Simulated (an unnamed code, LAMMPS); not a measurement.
# Glassy 75SiO2-10Al2O3-5Li2O-5CaO-5Cr2O3 (mol %) (130 atoms): cheaper and dearer calculations compared, part 2 of 4

One fixed geometry of glassy 75SiO2-10Al2O3-5Li2O-5CaO-5Cr2O3 (mol %) (130 atoms) is solved on a ladder of settings. A setting counts as converged where the r.m.s. difference of forces stays under 1 % of the r.m.s. force.

unnamed code; Kohn-Sham DFT, PBE, PAW (set soft_2), plane waves.

The cell: 30 Si, 8 Al, 4 Li, 2 Ca, 4 Cr and 82 O. The quench rate of 1000 K/ps far exceeds what a furnace or splat quench reaches. The starting topology of bonds comes from the classical model. Without a Hubbard term or exact exchange, open shells on Cr are likely too delocalised. Only the Γ point is sampled in the main run, in a cell whose shortest periodic width is 12 Å.

So far. Step 3 (Plane-wave single point): The r.m.s. force component of 0.92 eV/Å and the pressure of 6.6 GPa set the scale for the differences below.

### Step 4. Cutoff 600 eV

A higher cutoff tests whether the basis of the reference is converged. It goes from 420 to 600 eV.

Contents of input.yaml:

```yaml
crystal:
  lattice:
    - [11.797, 0.0, 0.0]
    - [0.0, 11.797, 0.0]
    - [0.0, 0.0, 11.797]
  atoms:
    [... the 130 atom lines of step 3 ...]
magnetization:
  spin_polarized: true
kpoints:
  mp_grid: { grid: [1, 1, 1] }
hamiltonian:
  xc: pbe
scf:
  occupations: { method: fermi_dirac, width: 0.025 }
  lower_state_search: "off"
output:
  forces: true
  stress: true
  populations: true
  dos:
    method: { smearing: { sigma: 0.15 } }
    de: 0.1
    projected: { site_lists: { Al: [Al], Ca: [Ca], Cr: [Cr], Li: [Li], O: [O] } }
  eigenvalues: true
basis:
  ecutwfc: "600 eV"
```

On the command line:

```bash
$ dft run input.yaml --threads 8 --pin off --max-ram 15872MiB --backend cpu --events-out ev --progress --plain --runs-dir out
```

Numbers of over 12 decimals in the logs are rounded to 6 here.

The program printed:

```text
[...]
Crystal: 130 atoms, lattice volume = 1641.779 Å³
Basis set: ecut = 600 eV, 54891 PW (Γ), exchange–correlation on 192×192×192 points (8 copies of the dense FFT grid, shifted against one another)
Bands: 498, of which v1, the nominal top of the filled ones, is band 362 counted from 1 (361 counted from 0)
Symmetry: 1 space group operations
[...]
k-points: 1
[...]
Starting moments: Σ|m| = 12 μB on 4 of 130 sites
[...]
SCF iter   1: F=—  HF=-88085.695033 eV  |F-HF|=—  |Δ(HF+E_count)|=         —  Δρ=9.54e-2 (↑8.59e-2 ↓9.54e-2)  dr2=1.07e3  dr2_m=6.57e0  M=10.785 μB ∫|m|=11.326 μB  β_m=0.30  ethr=3.10e-3  ⟨swp⟩=8.0  Hψ=4713  notcnv=0  defer=227
[...]
SCF iter   4: F=—  HF=-88026.013869 eV  |F-HF|=—  |Δ(HF+E_count)|=    3.83e1  Δρ=7.77e-2 (↑7.77e-2 ↓4.82e-2)  dr2=4.15e2  dr2_m=7.48e0  M=7.976 μB ∫|m|=8.544 μB  β_m=0.19  ethr=3.10e-3  ⟨swp⟩=4.0  Hψ=1911  notcnv=0  defer=250
[...]
SCF iter  23: F=—  HF=-87997.638698 eV  |F-HF|=—  |Δ(HF+E_count)|=   2.23e-7  Δρ=2.38e-6 (↑2.38e-6 ↓1.23e-6)  dr2=1.87e-7  dr2_m=1.25e-8  M=12.000 μB ∫|m|=12.927 μB  β_m=0.48  ethr=6.53e-11  ⟨swp⟩=2.0  Hψ=1472  notcnv=0  defer=248
SCF iter  24: F=-87997.638698 eV  HF=-87997.638698 eV  |F-HF|=1.61e-8  |Δ(HF+E_count)|=   1.39e-8  Δρ=1.29e-6 (↑1.29e-6 ↓6.20e-7)  dr2=4.61e-8  dr2_m=6.17e-9  M=12.000 μB ∫|m|=12.927 μB  ethr=1.38e-11  ⟨swp⟩=17.5  Hψ=6163  notcnv=0
SCF 1 converged in 24 iterations: F = -87997.638698 eV  dr2 = 4.61e-8
[...]
SCF converged after 24 iterations
Magnetization: 12.0000 μB (368.0000 up, 356.0000 down)
Absolute magnetization: 12.9637 μB (∫|ρ↑−ρ↓|, with the PAW one-centre terms)
[...]
Per-site moments (μB) at R_I (Å): [(0.000738522, 0.651092), (0.00108645, 0.631335), (3.8757411094424834e-5, 0.648028), (7.487006828151267e-5, 0.663777), (6.295869109437467e-5, 0.642409), [...]
Free energy (F): -87997.638698 eV
[...]
Internal energy: -87997.634504 eV  (E = F + TS)
E sigma→0 (E₀):  -87997.636601 eV
Entropy (-TS):   -0.004194 eV (-0.032 meV/atom)
Fermi energy:    5.046169 eV
[...]
Σ components = -87997.638698   (vs F -87997.638698, Δ=0.00e0)
--- Forces (eV/Å), atoms counted from 1 ---
  atom   1  Si     0.28583999     1.41565527     2.21611566
  atom   2  Si     0.37287772    -0.61130861     1.17224297
  atom   3  Si    -0.54158955    -2.53818700    -0.89867278
  atom   4  Si    -0.00864583    -0.58503362    -0.02074402
[...]
atom 130  O     -0.45104224    -0.98295515    -0.29786806
  max |Σ_I F_I| component: 8.68e-5 eV/Å
--- Stress (GPa, compression-positive) ---
        7.994707       1.518991       2.219323
        1.518997       6.157921      -0.568924
        2.219329      -0.568923       5.570688
  P = ⅓ Tr σ = 6.5744 GPa (65.744 kbar)
--- Band table (eV) ---
[...]
--- Löwdin populations: 130 sites ---
  site symbol       q [e]    m [muB]
     0     Si      2.2614     0.0074
     1     Si      2.3182     0.0050
     2     Si      2.2364     0.0002
[...]
129      O      6.8055     0.0010
  spilling = 0.011818 (of n_electrons = 724.000000)
```

Elapsed: 52 s, on 8 threads of Intel Xeon Platinum 8559C (Emerald Rapids), shared host; peak memory 6.9 GiB; 6.5 min of CPU time.

Forces differ from the reference by 0.65 meV/Å r.m.s., 0.070 % of their size, well within a tolerance of 1 %; the energy by -3.9 meV/atom. It took 52 s and 24 cycles; the reference's time can't be set against it, since the two runs asked for unlike analyses.

### Step 5. Functional RPBE

This functional strengthens the gradient correction of exchange, which tends to weaken binding against PBE.

This step: Kohn-Sham DFT, RPBE, PAW (set soft_2), plane waves (unnamed code).

input.yaml, the sections that differ from step 4:

```yaml
hamiltonian:
  xc: rpbe
output:
  forces: true
  stress: true
  populations: intrinsic
  dos:
    method: { smearing: { sigma: 0.1 } }
    de: 0.1
    projected: { site_lists: { Al: [Al], Ca: [Ca], Cr: [Cr], Li: [Li], O: [O] } }
  eigenvalues: true
# crystal, magnetization, kpoints, scf: as in step 4
# basis: removed
```

The program printed:

```text
[...]
Crystal: 130 atoms, lattice volume = 1641.779 Å³
Basis set: ecut = 420 eV, 31967 PW (Γ), exchange–correlation on 160×160×160 points (8 copies of the dense FFT grid, shifted against one another)
Bands: 498, of which v1, the nominal top of the filled ones, is band 362 counted from 1 (361 counted from 0)
Symmetry: 1 space group operations
[...]
k-points: 1
[...]
Starting moments: Σ|m| = 12 μB on 4 of 130 sites
[...]
SCF iter   1: F=—  HF=-88370.600630 eV  |F-HF|=—  |Δ(HF+E_count)|=         —  Δρ=9.55e-2 (↑8.66e-2 ↓9.55e-2)  dr2=1.08e3  dr2_m=7.05e0  M=11.015 μB ∫|m|=11.525 μB  β_m=0.30  ethr=3.10e-3  ⟨swp⟩=8.0  Hψ=4710  notcnv=0  defer=225
[...]
SCF iter   4: F=—  HF=-88311.122489 eV  |F-HF|=—  |Δ(HF+E_count)|=    4.12e1  Δρ=7.73e-2 (↑7.73e-2 ↓4.90e-2)  dr2=4.17e2  dr2_m=7.30e0  M=7.922 μB ∫|m|=8.537 μB  β_m=0.19  ethr=3.10e-3  ⟨swp⟩=5.0  Hψ=1915  notcnv=0  defer=250
[...]
SCF iter  28: F=—  HF=-88285.344920 eV  |F-HF|=—  |Δ(HF+E_count)|=   3.06e-9  Δρ=2.50e-6 (↑2.50e-6 ↓9.55e-7)  dr2=1.25e-7  dr2_m=2.35e-8  M=12.000 μB ∫|m|=13.009 μB  β_m=0.49  ethr=7.18e-11  ⟨swp⟩=2.0  Hψ=1472  notcnv=0  defer=249
SCF iter  29: F=-88285.344920 eV  HF=-88285.344920 eV  |F-HF|=1.96e-9  |Δ(HF+E_count)|=   1.70e-8  Δρ=1.11e-6 (↑1.11e-6 ↓6.21e-7)  dr2=1.99e-8  dr2_m=4.66e-9  M=12.000 μB ∫|m|=13.009 μB  ethr=1.38e-11  ⟨swp⟩=17.0  Hψ=6173  notcnv=0
SCF 1 converged in 29 iterations: F = -88285.344920 eV  dr2 = 1.99e-8
[...]
SCF converged after 29 iterations
Magnetization: 12.0000 μB (368.0000 up, 356.0000 down)
Absolute magnetization: 13.0458 μB (∫|ρ↑−ρ↓|, with the PAW one-centre terms)
[...]
Per-site moments (μB) at R_I (Å): [(0.00071676, 0.651092), (0.00110889, 0.631335), (3.584935978455168e-5, 0.648028), (7.336881036667745e-5, 0.663777), (5.5967725914717e-5, 0.642409), [...]
Free energy (F): -88285.344920 eV
[...]
Internal energy: -88285.342042 eV  (E = F + TS)
E sigma→0 (E₀):  -88285.343481 eV
Entropy (-TS):   -0.002878 eV (-0.022 meV/atom)
Fermi energy:    5.193455 eV
[...]
Σ components = -88285.344920   (vs F -88285.344920, Δ=0.00e0)
--- Forces (eV/Å), atoms counted from 1 ---
  atom   1  Si     0.31036804     1.44568176     2.24397743
  atom   2  Si     0.38716136    -0.60851804     1.18221604
  atom   3  Si    -0.54247555    -2.56156054    -0.91043524
  atom   4  Si    -0.02995891    -0.58688986    -0.02184532
[...]
atom 130  O     -0.46101075    -1.07027476    -0.31469734
  max |Σ_I F_I| component: 4.41e-5 eV/Å
--- Stress (GPa, compression-positive) ---
       11.490215       1.478567       2.230182
        1.478572       9.608289      -0.549104
        2.230191      -0.549106       8.944216
  P = ⅓ Tr σ = 10.0142 GPa (100.142 kbar)
--- Band table (eV) ---
[...]
--- intrinsic populations: 130 sites ---
  site symbol       q [e]    m [muB]
     0     Si      2.2599     0.0074
     1     Si      2.3172     0.0054
     2     Si      2.2363     0.0002
[...]
129      O      6.9114     0.0010
  spilling = 0.000000 (of n_electrons = 724.000000)
```

It took 43 s on 8 threads; peak memory 4.4 GiB.

Forces differ from the reference by 64 meV/Å r.m.s., 6.9 % of their size; the pressure by +3.4 GPa and the gap by +0.023 eV.

### Step 6. Functional LDA

LDA has no gradient correction and tends to overbind.

This step: Kohn-Sham DFT, LDA, PAW (set soft_2), plane waves (unnamed code).

input.yaml, as its differences from that of step 5:

```diff
@@ -12,3 +12,3 @@
 hamiltonian:
-  xc: rpbe
+  xc: lda
 scf:
```

The program printed:

```text
[...]
Crystal: 130 atoms, lattice volume = 1641.779 Å³
Basis set: ecut = 420 eV, 31967 PW (Γ)
Bands: 498, of which v1, the nominal top of the filled ones, is band 362 counted from 1 (361 counted from 0)
Symmetry: 1 space group operations
[...]
k-points: 1
[...]
Starting moments: Σ|m| = 12 μB on 4 of 130 sites
[...]
SCF iter   1: F=—  HF=-85761.971998 eV  |F-HF|=—  |Δ(HF+E_count)|=         —  Δρ=1.00e-1 (↑8.30e-2 ↓1.00e-1)  dr2=1.20e3  dr2_m=4.34e0  M=8.647 μB ∫|m|=9.125 μB  β_m=0.30  ethr=3.10e-3  ⟨swp⟩=7.5  Hψ=4715  notcnv=0  defer=225
[...]
SCF iter   5: F=—  HF=-85691.182043 eV  |F-HF|=—  |Δ(HF+E_count)|=    9.46e1  Δρ=6.42e-2 (↑6.42e-2 ↓4.33e-2)  dr2=3.19e2  dr2_m=6.46e0  M=6.608 μB ∫|m|=7.384 μB  β_m=0.18  ethr=3.10e-3  ⟨swp⟩=4.0  Hψ=1944  notcnv=0  defer=245
[...]
SCF iter  29: F=—  HF=-85673.621372 eV  |F-HF|=—  |Δ(HF+E_count)|=   1.18e-7  Δρ=4.44e-6 (↑4.44e-6 ↓9.51e-7)  dr2=7.19e-7  dr2_m=6.50e-8  M=12.000 μB ∫|m|=12.922 μB  β_m=0.33  ethr=2.08e-10  ⟨swp⟩=2.0  Hψ=762  notcnv=0  defer=248
SCF iter  30: F=-85673.621372 eV  HF=-85673.621372 eV  |F-HF|=2.63e-8  |Δ(HF+E_count)|=   3.70e-8  Δρ=1.14e-6 (↑1.14e-6 ↓4.31e-7)  dr2=5.94e-8  dr2_m=4.01e-9  M=12.000 μB ∫|m|=12.922 μB  ethr=1.38e-11  ⟨swp⟩=15.5  Hψ=6161  notcnv=0
SCF 1 converged in 30 iterations: F = -85673.621372 eV  dr2 = 5.94e-8
[...]
SCF converged after 30 iterations
Magnetization: 12.0000 μB (368.0000 up, 356.0000 down)
Absolute magnetization: 12.9598 μB (∫|ρ↑−ρ↓|, with the PAW one-centre terms)
[...]
Per-site moments (μB) at R_I (Å): [(0.000704461, 0.651092), (0.00102754, 0.631335), (3.994192580664927e-5, 0.648028), (7.641616433191512e-5, 0.663777), (7.189568813924329e-5, 0.642409), [...]
Free energy (F): -85673.621372 eV
[...]
Internal energy: -85673.605983 eV  (E = F + TS)
E sigma→0 (E₀):  -85673.613678 eV
Entropy (-TS):   -0.015389 eV (-0.118 meV/atom)
Fermi energy:    4.686875 eV
[...]
Σ components = -85673.621372   (vs F -85673.621372, Δ=0.00e0)
--- Forces (eV/Å), atoms counted from 1 ---
  atom   1  Si     0.17280994     1.37196229     2.19420985
  atom   2  Si     0.29729432    -0.57688563     1.12940579
  atom   3  Si    -0.53016804    -2.60405885    -0.88883796
  atom   4  Si     0.03218451    -0.60016943    -0.01465600
[...]
atom 130  O     -0.40517892    -0.75023746    -0.26427172
  max |Σ_I F_I| component: 7.18e-5 eV/Å
--- Stress (GPa, compression-positive) ---
        0.087470       1.628810       2.214663
        1.628810      -1.576172      -0.583242
        2.214664      -0.583241      -1.941396
  P = ⅓ Tr σ = -1.1434 GPa (-11.434 kbar)
--- Band table (eV) ---
[...]
--- intrinsic populations: 130 sites ---
  site symbol       q [e]    m [muB]
     0     Si      2.3206     0.0076
     1     Si      2.3776     0.0055
     2     Si      2.2954     0.0003
[...]
129      O      6.8785     0.0009
  spilling = 0.000000 (of n_electrons = 724.000000)
```

Run time: 35 s. Hardware: 8 threads; peak memory 4.2 GiB; 4.4 min of CPU time.

Forces differ from the reference by 169 meV/Å r.m.s., 18 % of their size; the pressure by -7.7 GPa and the gap by -0.087 eV.

### Step 7. K-mesh 2×2×2

A denser mesh tests the sampling of the Brillouin zone.

This step: Kohn-Sham DFT, PBE, PAW (set soft_2), plane waves (unnamed code).

input.yaml, the sections that differ from step 6:

```yaml
kpoints:
  mp_grid: { grid: [2, 2, 2] }
hamiltonian:
  xc: pbe
output:
  forces: true
  stress: true
  populations: true
  dos:
    method: { smearing: { sigma: 0.08 } }
    de: 0.1
    projected: { site_lists: { Al: [Al], Ca: [Ca], Cr: [Cr], Li: [Li], O: [O] } }
  eigenvalues: true
# crystal, magnetization, scf: as in step 6
```

The program printed:

```text
[...]
Crystal: 130 atoms, lattice volume = 1641.779 Å³
Basis set: ecut = 420 eV, 31967 PW (Γ), exchange–correlation on 160×160×160 points (8 copies of the dense FFT grid, shifted against one another)
Bands: 498, of which v1, the nominal top of the filled ones, is band 362 counted from 1 (361 counted from 0)
Symmetry: 1 space group operations
[...]
k-points: 8
[...]
Starting moments: Σ|m| = 12 μB on 4 of 130 sites
[...]
SCF iter   1: F=—  HF=-88085.136221 eV  |F-HF|=—  |Δ(HF+E_count)|=         —  Δρ=9.53e-2 (↑8.58e-2 ↓9.53e-2)  dr2=1.07e3  dr2_m=6.57e0  M=10.775 μB ∫|m|=11.330 μB  β_m=0.30  ethr=3.10e-3  ⟨swp⟩=7.6  Hψ=38078  notcnv=0  defer=1756
[...]
SCF iter   4: F=—  HF=-88025.726195 eV  |F-HF|=—  |Δ(HF+E_count)|=    3.80e1  Δρ=7.77e-2 (↑7.77e-2 ↓4.82e-2)  dr2=4.16e2  dr2_m=7.47e0  M=7.973 μB ∫|m|=8.543 μB  β_m=0.19  ethr=3.10e-3  ⟨swp⟩=5.1  Hψ=15376  notcnv=0  defer=1997
[...]
SCF iter  23: F=—  HF=-87997.191159 eV  |F-HF|=—  |Δ(HF+E_count)|=   2.86e-7  Δρ=3.55e-6 (↑3.55e-6 ↓1.39e-6)  dr2=3.72e-7  dr2_m=3.31e-8  M=12.000 μB ∫|m|=12.928 μB  β_m=0.48  ethr=1.20e-10  ⟨swp⟩=2.1  Hψ=11794  notcnv=0  defer=1983
SCF iter  24: F=-87997.191159 eV  HF=-87997.191159 eV  |F-HF|=1.57e-8  |Δ(HF+E_count)|=   1.09e-8  Δρ=1.33e-6 (↑1.33e-6 ↓7.60e-7)  dr2=4.82e-8  dr2_m=6.49e-9  M=12.000 μB ∫|m|=12.928 μB  ethr=1.38e-11  ⟨swp⟩=15.8  Hψ=50566  notcnv=0
SCF 1 converged in 24 iterations: F = -87997.191159 eV  dr2 = 4.82e-8
[...]
SCF converged after 24 iterations
Magnetization: 12.0000 μB (368.0000 up, 356.0000 down)
Absolute magnetization: 12.9648 μB (∫|ρ↑−ρ↓|, with the PAW one-centre terms)
[...]
Per-site moments (μB) at R_I (Å): [(0.000730594, 0.651092), (0.00108163, 0.631335), (3.948699187185988e-5, 0.648028), (7.313460668177545e-5, 0.663777), (5.4953103324222666e-5, 0.642409), [...]
Free energy (F): -87997.191159 eV
[...]
Internal energy: -87997.186618 eV  (E = F + TS)
E sigma→0 (E₀):  -87997.188888 eV
Entropy (-TS):   -0.004541 eV (-0.035 meV/atom)
Fermi energy:    5.041796 eV
[...]
Σ components = -87997.191159   (vs F -87997.191159, Δ=0.00e0)
--- Forces (eV/Å), atoms counted from 1 ---
  atom   1  Si     0.28789182     1.41511630     2.21638226
  atom   2  Si     0.37512471    -0.61031088     1.17245761
  atom   3  Si    -0.54157947    -2.53793662    -0.89765849
  atom   4  Si    -0.00765996    -0.58446281    -0.01926686
[...]
atom 130  O     -0.44788690    -0.98339567    -0.29742780
  max |Σ_I F_I| component: 8.62e-5 eV/Å
--- Stress (GPa, compression-positive) ---
        7.990506       1.516543       2.217539
        1.516549       6.156250      -0.567516
        2.217547      -0.567514       5.571279
  P = ⅓ Tr σ = 6.5727 GPa (65.727 kbar)
--- Band table (eV; the first three rows and the last of 16) ---
[...]
--- Löwdin populations: 130 sites ---
  site symbol       q [e]    m [muB]
     0     Si      2.2606     0.0073
     1     Si      2.3178     0.0050
     2     Si      2.2358     0.0002
[...]
129      O      6.8062     0.0010
  spilling = 0.011772 (of n_electrons = 724.000000)
```

The job ended after 4.7 min (8 threads; peak memory 12 GiB; 36 min of CPU time).

The program notes that it cut back its work space to fit the memory limit.

Forces differ from the reference by 1.5 meV/Å r.m.s., 0.17 % of their size, well within a tolerance of 1 %; the energy by -0.48 meV/atom and the gap by -0.013 eV. It took 4.7 min and 24 cycles; the reference's time can't be set against it, since the two runs asked for unlike analyses.

### Step 8. Dispersion D3(BJ)+ATM

Semilocal functionals miss long-range dispersion, so a term for it is added. Such a term doesn't depend on the density, so the levels stay.

This step: Kohn-Sham DFT, PBE+D3(BJ) with three-body term, PAW (set soft_2), plane waves (unnamed code).

input.yaml, as its differences from that of step 7:

```diff
@@ -10,5 +10,6 @@
 kpoints:
-  mp_grid: { grid: [2, 2, 2] }
+  mp_grid: { grid: [1, 1, 1] }
 hamiltonian:
   xc: pbe
+  dispersion: d3bjatm
 scf:
@@ -19,3 +20,3 @@
   stress: true
-  populations: true
+  populations: intrinsic
   dos:
```

The program printed:

```text
[...]
Crystal: 130 atoms, lattice volume = 1641.779 Å³
Basis set: ecut = 420 eV, 31967 PW (Γ), exchange–correlation on 160×160×160 points (8 copies of the dense FFT grid, shifted against one another)
Bands: 498, of which v1, the nominal top of the filled ones, is band 362 counted from 1 (361 counted from 0)
Symmetry: 1 space group operations
[...]
k-points: 1
[...]
Starting moments: Σ|m| = 12 μB on 4 of 130 sites
[...]
SCF iter   1: F=—  HF=-88104.011519 eV  |F-HF|=—  |Δ(HF+E_count)|=         —  Δρ=9.53e-2 (↑8.57e-2 ↓9.53e-2)  dr2=1.07e3  dr2_m=6.57e0  M=10.787 μB ∫|m|=11.331 μB  β_m=0.30  ethr=3.10e-3  ⟨swp⟩=8.0  Hψ=4714  notcnv=0  defer=225
[...]
SCF iter   4: F=—  HF=-88044.589991 eV  |F-HF|=—  |Δ(HF+E_count)|=    3.80e1  Δρ=7.77e-2 (↑7.77e-2 ↓4.82e-2)  dr2=4.16e2  dr2_m=7.48e0  M=7.978 μB ∫|m|=8.549 μB  β_m=0.19  ethr=3.10e-3  ⟨swp⟩=4.0  Hψ=1911  notcnv=0  defer=250
[...]
SCF iter  23: F=—  HF=-88016.040756 eV  |F-HF|=—  |Δ(HF+E_count)|=   1.05e-7  Δρ=3.07e-6 (↑3.07e-6 ↓1.37e-6)  dr2=3.28e-7  dr2_m=2.04e-8  M=12.000 μB ∫|m|=12.931 μB  β_m=0.41  ethr=8.47e-11  ⟨swp⟩=2.0  Hψ=1473  notcnv=0  defer=248
SCF iter  24: F=-88016.040756 eV  HF=-88016.040756 eV  |F-HF|=7.42e-10  |Δ(HF+E_count)|=   1.89e-8  Δρ=1.12e-6 (↑1.12e-6 ↓6.39e-7)  dr2=2.68e-8  dr2_m=4.38e-9  M=12.000 μB ∫|m|=12.931 μB  ethr=1.38e-11  ⟨swp⟩=15.5  Hψ=6161  notcnv=0
WARN: dispersion: an atom stands within reach of a switch of its C6 between two reference coordination numbers of its element: through that C6 alone, e_disp changes by 0.025 eV or more while the distances to its neighbours run over a stretch of 0.05 Å that contains this geometry (sites counted from 0 in the run's list of atoms or, [...]
SCF 1 converged in 24 iterations: F = -88016.040756 eV  dr2 = 2.68e-8
[...]
SCF converged after 24 iterations
Magnetization: 12.0000 μB (368.0000 up, 356.0000 down)
Absolute magnetization: 12.9681 μB (∫|ρ↑−ρ↓|, with the PAW one-centre terms)
[...]
Per-site moments (μB) at R_I (Å): [(0.00073898, 0.651092), (0.00108738, 0.631335), (3.854360746450402e-5, 0.648028), (7.475866199923015e-5, 0.663777), (6.295196592331482e-5, 0.642409), [...]
Free energy (F): -88016.040756 eV
[...]
Internal energy: -88016.036535 eV  (E = F + TS)
E sigma→0 (E₀):  -88016.038646 eV
Entropy (-TS):   -0.004221 eV (-0.032 meV/atom)
Fermi energy:    5.046010 eV
[...]
Σ components = -88016.040756   (vs F -88016.040756, Δ=0.00e0)
--- Forces (eV/Å), atoms counted from 1 ---
  atom   1  Si     0.28342898     1.40746879     2.20833588
  atom   2  Si     0.36271942    -0.60355377     1.17101878
  atom   3  Si    -0.53731283    -2.54324173    -0.90264252
  atom   4  Si    -0.00522254    -0.57935757    -0.01610711
[...]
atom 130  O     -0.44666674    -0.98415510    -0.29614393
  max |Σ_I F_I| component: 4.75e-5 eV/Å
--- Stress (GPa, compression-positive) ---
        6.137238       1.515826       2.214467
        1.515831       4.290743      -0.574141
        2.214475      -0.574138       3.697298
  P = ⅓ Tr σ = 4.7084 GPa (47.084 kbar)
--- Band table (eV) ---
[...]
--- intrinsic populations: 130 sites ---
  site symbol       q [e]    m [muB]
     0     Si      2.2774     0.0074
     1     Si      2.3344     0.0052
     2     Si      2.2532     0.0002
[...]
129      O      6.9019     0.0010
  spilling = 0.000000 (of n_electrons = 724.000000)
```

Run time: 34 s. Hardware: 8 threads; peak memory 4.4 GiB.

The program notes that the dispersion model switches parameters near this geometry.

Forces differ from the reference by 7.6 meV/Å r.m.s., 0.82 % of their size; the pressure by -1.9 GPa. The program warns that the dispersion model switches parameters near this geometry, so part of the change in forces and pressure may be an artefact.

(Continued in part 3 of 4.)

[Logs are printed without paths, hosts, clocks, repeated set-up lines and the standing remarks that a program may print on its own settings, such as how far it seeks lower states.]

[Hosts, paths, dates, database ids (printed as entryN), source tags and the programs' standing remarks are cut or masked in the printed files.]
